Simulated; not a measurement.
# Scatterers in a linear Cd chain, part 3 of 5

Aim: how strongly do single defects scatter electrons in this chain?

DFT PBE, plane waves, PAW; relaxation of a chain's period (the session's first sound run).

So far. Step 3 (The wire at its relaxed period): At the computed energy nearest the Fermi level there are 0 channels a spin, and the thermal average gives 9.2e-9 G₀; the gap is 1.19 eV. Step 4 (Relaxation of the scattering region, 13 atoms, defect F …): The largest force component on a free atom ends at 0.004 eV/Å, under the limit of 0.03. F ends nearest to Cd at 2.19 Å and Cd at 2.21 Å. 2 atoms of the wire itself, hydrogen apart, moved by over 0.45 Å, up to 0.70 Å.

### 5. Transmission, 13 atoms, defect F placed at the side, bridge site

This step: DFT PBE, plane waves, PAW; transmission of a junction in a chain.

The cell is now read as a scatterer between two semi-infinite leads, named by two sites one period apart. The scattering states in its self-consistent potential are matched to the leads' states at each energy. One point across is taken, as for a wire in vacuum.

Input file input.yaml:

```yaml
crystal:
  lattice:
    - [7.5, 0.0, 0.0]
    - [0.0, 7.5, 0.0]
    - [0.0, 0.0, 39.0981537044]
  atoms:
    - { symbol: Cd, position: [0.5, 0.5, 0.0] }
    - { symbol: Cd, position: [0.5, 0.5, 0.083333333] }
    - { symbol: Cd, position: [0.5, 0.5, 0.166666667] }
    - { symbol: Cd, position: [0.5, 0.5, 0.25] }
    - { symbol: Cd, position: [0.5, 0.5136628709, 0.3289675723] }
    - { symbol: Cd, position: [0.5, 0.519237388, 0.4067581175] }
    - { symbol: Cd, position: [0.5, 0.5167137856, 0.4825038091] }
    - { symbol: Cd, position: [0.5, 0.5092363852, 0.5951579838] }
    - { symbol: Cd, position: [0.5, 0.5056265114, 0.6715250535] }
    - { symbol: Cd, position: [0.5, 0.5, 0.75] }
    - { symbol: Cd, position: [0.5, 0.5, 0.833333333] }
    - { symbol: Cd, position: [0.5, 0.5, 0.916666667] }
    - { symbol: F, position: [0.5, 0.5134178215, 0.5385929662] }
kpoints:
  mp_grid: { grid: [1, 1, 4] }
scf:
  occupations: { method: fermi_dirac, width: 0.05 }
hamiltonian:
  xc: pbe
output:
  transmission:
    e_range: [-2, 2]
    de: 0.035
    kmesh: [1, 1]
    reduced_basis: true
    leads: [[11, 0]]
  dos: { projected: true, e_range: [-4, 3] }
  write_potential: true
  write_density: true
  volumetric_format: npy
  elf: true
```

Launch:

```bash
$ dft run input.yaml --threads 4 --pin off --max-ram 8192MiB --backend cpu --events-out ev --progress --plain --runs-dir out
```

Numbers of over 12 decimals in the logs are rounded to 6 here.

Output:

```text
[...]
Crystal: 13 atoms, lattice volume = 2199.271 Å³
Basis set: ecut = 420 eV, 43083 PW (Γ)
Bands: 149, of which v1, the nominal top of the filled ones, is band 124 counted from 1 (123 counted from 0)
Symmetry: 2 space group operations
[...]
k-points: 3 of 4 (time reversal used)
[...]
SCF iter   1: F=—  HF=-99854.405362 eV  |F-HF|=—  |Δ(HF+E_count)|=         —  Δρ=1.11e-3  dr2=1.35e-1  ethr=1.77e-3  ⟨swp⟩=14.7  Hψ=2140  notcnv=0  defer=1
[...]
SCF iter  10: F=-99854.389313 eV  HF=-99854.389313 eV  |F-HF|=2.20e-9  |Δ(HF+E_count)|=   1.08e-7  Δρ=6.62e-7  dr2=2.10e-8  ethr=4.05e-11  ⟨swp⟩=13.0  Hψ=1663  notcnv=0
SCF 1 converged in 10 iterations: F = -99854.389313 eV  dr2 = 2.10e-8
[...]
transmission: 50 of 300 steps passed
transmission: 100 of 300 steps passed
[...]
transmission: 300 of 300 steps passed
WARN: The output density's exchange-correlation potential varies sharply where the density is thin. Do not read a vacuum level from v_tot or v_xc, or from such a field of the output density. On a cell that repeats whose density bears no net charge and no dipole along the vacuum's axis use v_es (v_loc + v_h of the components); under efield.dipole_correction with no amplitude use v_es + v_field, which holds any externa [...]
Second SCF, for the conductance: iteration 1, dr2 4.826e-5 eV
Second SCF, for the conductance: iteration 2, dr2 9.239e-6 eV
Second SCF, for the conductance: iteration 3, dr2 4.271e-6 eV
Second SCF, for the conductance: iteration 4, dr2 3.251e-7 eV
Second SCF, for the conductance: iteration 5, dr2 6.932e-8 eV
transmission: 50 of 300 steps passed
transmission: 100 of 300 steps passed
[...]
transmission: 300 of 300 steps passed
SCF converged after 10 iterations
Free energy (F): -99854.389313 eV
[...]
Internal energy: -99854.340822 eV  (E = F + TS)
E sigma→0 (E₀):  -99854.365068 eV
Entropy (-TS):   -0.048491 eV (-3.730 meV/atom)
Fermi energy:    -1.154501 eV
[...]
--- Band table (eV) ---
  k-point 0: bands = [... 120 lower, -2.8827, -2.1711, -1.6709, -1.0528, -0.1245, 0.0874, 0.0878, 0.2293, ... 21 higher]
  k-point 1: bands = [... 120 lower, -2.8098, -2.2503, -1.5624, -1.1470, -0.0320, 0.0874, 0.0879, 0.2298, ... 21 higher]
  k-point 2: bands = [... 120 lower, -2.7373, -2.3289, -1.3652, -1.3365, 0.0820, 0.0873, 0.0952, 0.2303, ... 21 higher]
--- Transmission ---
  basis      : 497 plane waves across, 50 finite elements along
  points     : 1, standing for a mesh of 1 x 1
[...]
crystal 0  : Cd1, at the sites [11, 0], period 3.2582 Å, over 22.81 Å; its Hamiltonian steps by up to 15.8 meV
[...]
filled         : 143.5 meV under the level at which it is neutral
    channels       : 0.000000e0 a spin
[...]
slowest decay  : 0.0573 /Å at (0.0000, 0.0000)
  junction   : crystal 0 to crystal 0, 1.63 to 37.47 Å
    transmission   : 0.000000e0 a spin
    error estimate : 0.000000e0 a spin from the reduction of the transverse basis, at the most 3.692392e-5 at 1.955000 eV
    conductance    : 9.6086e6 S/m² at 300 K (9.5540e6 on every other energy)
    error estimate : 0.6 % from the energy spacing and 0.0 % from band edges of the leads and from resonances (wavevectors taken as independent; lower de), 0.0 % from the reduction of the transverse basis, 104.6 % from the steps of its leads' Hamiltonians or their offsets (lay more layers), 99.5 % from the distance to neutral
    resistance     : 9.7108e4 Ω µm² beyond half of each lead's own
```

It took 1.7 min on 4 threads of Intel Xeon Platinum 8488C (Sapphire Rapids), shared host; peak memory 5.3 GiB.

This step gave:

```
energy at zero smearing                                         : -99854.3651 eV
transmission at the energy nearest the Fermi level, one spin    : 0
step of the lead's Hamiltonian                                  : 15.8 meV
slowest decay in the lead at the energy nearest the Fermi level : 0.0573 Å⁻¹
conductance of the junction                                     : 6.98e-8 G₀
```

Table of transmission, one spin by energy, zero at the Fermi level:

| energy (eV) | transmission, one spin |
| --- | --- |
| -2.000 | 0.201 |
| -1.790 | 0.200 |
| -1.615 | 0.188 |
| -1.405 | 0.170 |
| -1.195 | 0.156 |
| -0.985 | 0.150 |
| -0.810 | 0.153 |
| -0.600 | 0.162 |
| -0.390 | 0.0969 |
| -0.215 | 0 |
| -0.005 | 0 |
| 0.205 | 0 |
| 0.415 | 0 |
| 0.590 | 0 |
| 0.800 | 0.0767 |
| 1.010 | 0.184 |
| 1.185 | 0.276 |
| 1.395 | 0.382 |
| 1.605 | 0.463 |
| 1.815 | 0.517 |

Open channels of the lead, one spin against energy, zero at the Fermi level:

| energy (eV) | open channels of the lead, one spin |
| --- | --- |
| -2.000 | 1 |
| -1.895 | 1 |
| -1.790 | 1 |
| -1.685 | 1 |
| -1.615 | 1 |
| -1.510 | 1 |
| -1.405 | 1 |
| -1.300 | 1 |
| -1.195 | 1 |
| -1.090 | 1 |
| -0.985 | 1 |
| -0.915 | 1 |
| -0.810 | 1 |
| -0.705 | 1 |
| -0.600 | 1 |
| -0.495 | 1 |
| -0.390 | 1 |
| -0.285 | 0 |
| -0.215 | 0 |
| -0.110 | 0 |
| -0.005 | 0 |
| 0.100 | 0 |
| 0.205 | 0 |
| 0.310 | 0 |
| 0.415 | 0 |
| 0.485 | 0 |
| 0.590 | 0 |
| 0.695 | 1 |
| 0.800 | 1 |
| 0.905 | 1 |
| 1.010 | 1 |
| 1.115 | 1 |
| 1.185 | 1 |
| 1.290 | 1 |
| 1.395 | 3 |
| 1.500 | 3 |
| 1.605 | 3 |
| 1.710 | 3 |
| 1.815 | 3 |
| 1.885 | 3 |

Projected DOS an atom over height of the atomic layer and energy from the Fermi level. Layers: Cd Cd Cd Cd Cd Cd Cd F Cd Cd Cd Cd Cd (hydrogen named only where alone); broadened by a Gaussian of 0.15 eV, since few k-points sample the long cell.

Ten even steps from '_' (0.00 states/eV) to '@' (2.58 states/eV), each cell a mean:
```
__________________________
__________________________
__________________________
__________________________
__________________________
________......__....______
______......::__::....____
______........__::::....__
________________..________
....______________________
::::..______..__..______::
____..__________________..
____::::____..__..____::::
__......____..__..__......
::::__::..__..__..__::::__
........::__..__..__::__::
....::__::__..__..__--__::
::..--__......__......::..
::--..--..::..__..::__==::
------==__==..____--..--==
++++==--::==____..##**--==
::::::++@@##______++++::::
```
Columns: height of the atomic layer (Å) from 0 to 35.8 (not evenly spaced); rows upwards: energy from the Fermi level (eV) from -3.98 to 1.47.

Valence density in the ca plane at fractional y = 0.500, with atoms of Cd and F within 0.2 Å of it. It is the smooth field of the valence electrons, not physical close to the nuclei.

Values in e/Å³, 11 rows by 16 columns, each cell a mean:
```
 0  0  0  0  0  0  0  0  0  0  0  0  0  0  0  0
 0  0  0  0  0  0  0  0  0  0  0  0  0  0  0  0
 0  0  0  0  0  0  0  0  0  0  0  0  0  0  0  0
 0  0  0  0  0  0  0  0  0  0  0  0  0  0  0  0
 2  5  0  2  5  0  2  4  1  2  1  6  1  1  6  1
 5 12  0  5 12  0  6 11  2  6  2 16  1  2 16  1
 1  2  0  1  2  0  1  2  0  1  0  3  0  0  3  0
 0  0  0  0  0  0  0  0  0  0  0  0  0  0  0  0
 0  0  0  0  0  0  0  0  0  0  0  0  0  0  0  0
 0  0  0  0  0  0  0  0  0  0  0  0  0  0  0  0
 0  0  0  0  0  0  0  0  0  0  0  0  0  0  0  0
```
Columns run along c (16.0 Å, from fractional 0.31 to 0.72 of the cell), rows up along a (7.5 Å). Atoms in or near the plane, at fractional coordinates: Cd at (0.33, 0.50), Cd at (0.41, 0.50), Cd at (0.48, 0.50), Cd at (0.60, 0.50), Cd at (0.67, 0.50), F at (0.54, 0.50).

Electrostatic potential energy in the ca plane at fractional y = 0.500, with atoms of Cd and F within 0.2 Å of it. With pseudopotentials it is smooth inside the atoms' cores, unlike the true potential.

Ten even steps from '0' (-31 eV) to '9' (3 eV), each cell a mean:
```
99999999999999999999999999999999999999999999
99999999999999999999999999999999999999999999
99999999999999999999999999999999999999999999
99999999999999999999999999999999999999999999
99999999999999999999999999999999999999999999
99999999999999999999999999999999999999999999
98778899988788999887889999999887889998877899
86434789874346898743468999999743468987434689
62001488741013788410137841388410137884100378
51000378620002687300026600057200026873000158
62000378730002787300026700077300026873000268
74213689852125898621258985798521258986212479
87667899986568999866689999999865689998656789
99888999998889999988899999999988899999888999
99999999999999999999999999999999999999999999
99999999999999999999999999999999999999999999
99999999999999999999999999999999999999999999
99999999999999999999999999999999999999999999
99999999999999999999999999999999999999999999
99999999999999999999999999999999999999999999
```
Columns run along c (16.0 Å, from fractional 0.31 to 0.72 of the cell; values clipped at the 3rd and 97th percentile), rows up along a (7.5 Å). Atoms in or near the plane, at fractional coordinates: Cd at (0.33, 0.50), Cd at (0.41, 0.50), Cd at (0.48, 0.50), Cd at (0.60, 0.50), Cd at (0.67, 0.50), F at (0.54, 0.50).

ELF in the ca plane at fractional y = 0.500, with atoms of Cd and F within 0.2 Å of it. It is the smooth field of the valence electrons, not physical close to the nuclei.

Ten even steps from '0' (0.00) to '9' (0.87), each cell a mean:
```
00000000000000000001100000000011000000000000
00000000000000000011100000000011100000000000
00110000001000000122210000000122210000001000
11221000012110001233210000000123321000122110
22332111223221112333210000000123332111223321
33332222333222223333210001000123333212223332
33222223332222233322211124310122233322222333
33343233323432233334321267631234333322343333
24665323335653233356531489951356533323566423
35896323347974233479741686861479843323798533
24786323346864233468741588861368743323687433
23454233334543233345421389841245433322454323
32332233322322233323221146421123333322233233
33222222333222223332210012100122333222222332
23332211233322112333210000000123333112233321
12222100122211001233210000000123331001122210
01111000011100000123210000000123320000011100
00000000000000000011110000000112100000000000
00000000000000000001100000000011100000000000
00000000000000000000000000000001000000000000
```
Columns run along c (16.0 Å, from fractional 0.31 to 0.72 of the cell), rows up along a (7.5 Å). Atoms in or near the plane, at fractional coordinates: Cd at (0.33, 0.50), Cd at (0.41, 0.50), Cd at (0.48, 0.50), Cd at (0.60, 0.50), Cd at (0.67, 0.50), F at (0.54, 0.50).

The conductance is 7.0e-8 G₀, with 0 channels a spin open in the lead. The lead's Hamiltonian steps by 15.8 meV, which the program lets pass, though it counts in the error estimate. The largest term of the program's error estimate is 105 %.

(Part 3 of 5 ends here.)

[Logs are printed without paths, hosts, clocks, repeated set-up lines and the standing remarks that a program may print on its own settings, such as how far it seeks lower states.]

[Hosts, paths, dates, database ids (printed as entryN), source tags and the programs' standing remarks are cut or masked in the printed files.]
